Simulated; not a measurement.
Records of electronic-structure calculations.

```
2H-TaSeTe monolayer in a perpendicular field
1.0
     3.54762    0.00000    0.00000
    -1.77381    3.07233    0.00000
     0.00000    0.00000   21.50754
Te Ta Se
1 1 1
Direct
  0.33333 0.66667 0.41846
  0.00000 0.00000 0.50738
  0.33333 0.66667 0.58154
# method: plane-wave DFT, PBE-D3(BJ), built-in PAW (set soft_1); PAW set soft_1 (and 5 further levels or steps)
# program: unnamed code
# settings of one run: cutoff 420 eV, 12×12×1 k-mesh, smearing width 0.05 eV, 1 layers, stack 2H-TaSeTe monolayer, PAW set soft 1
# cost: 13 runs, 3.9 min in all on 4 threads of Arm Neoverse V1, shared host (the runs of this entry)
# notes: The program’s warnings: xc potential rough in thin density. There is no gap over 0.03 eV, with or without the field. The main runs have no spin polarisation; a magnetic state could lie lower and would change these results. The field series itself is without spin-orbit coupling.
# gap without field: none
# work function, upper face: 5.11 eV
# step between the vacuum levels: 0.249 eV
# equivalent conductor thickness, atoms held: 5.93 Å
# equivalent conductor thickness, atoms relaxed: 5.94 Å
# largest split over 2k that stays linear in k at 0.3 V/Å: 1.20 eV Å
```

[Logs are printed without paths, hosts, clocks, repeated set-up lines and the standing remarks that a program may print on its own settings, such as how far it seeks lower states.]

[Hosts, paths, dates, database ids (printed as entryN), source tags and the programs' standing remarks are cut or masked in the printed files.]

[Maps of the electrostatic potential energy from the program leave out the sawtooth potential of an applied field or a dipole correction, so their vacuum need not be flat; planar profiles and work functions include it.]
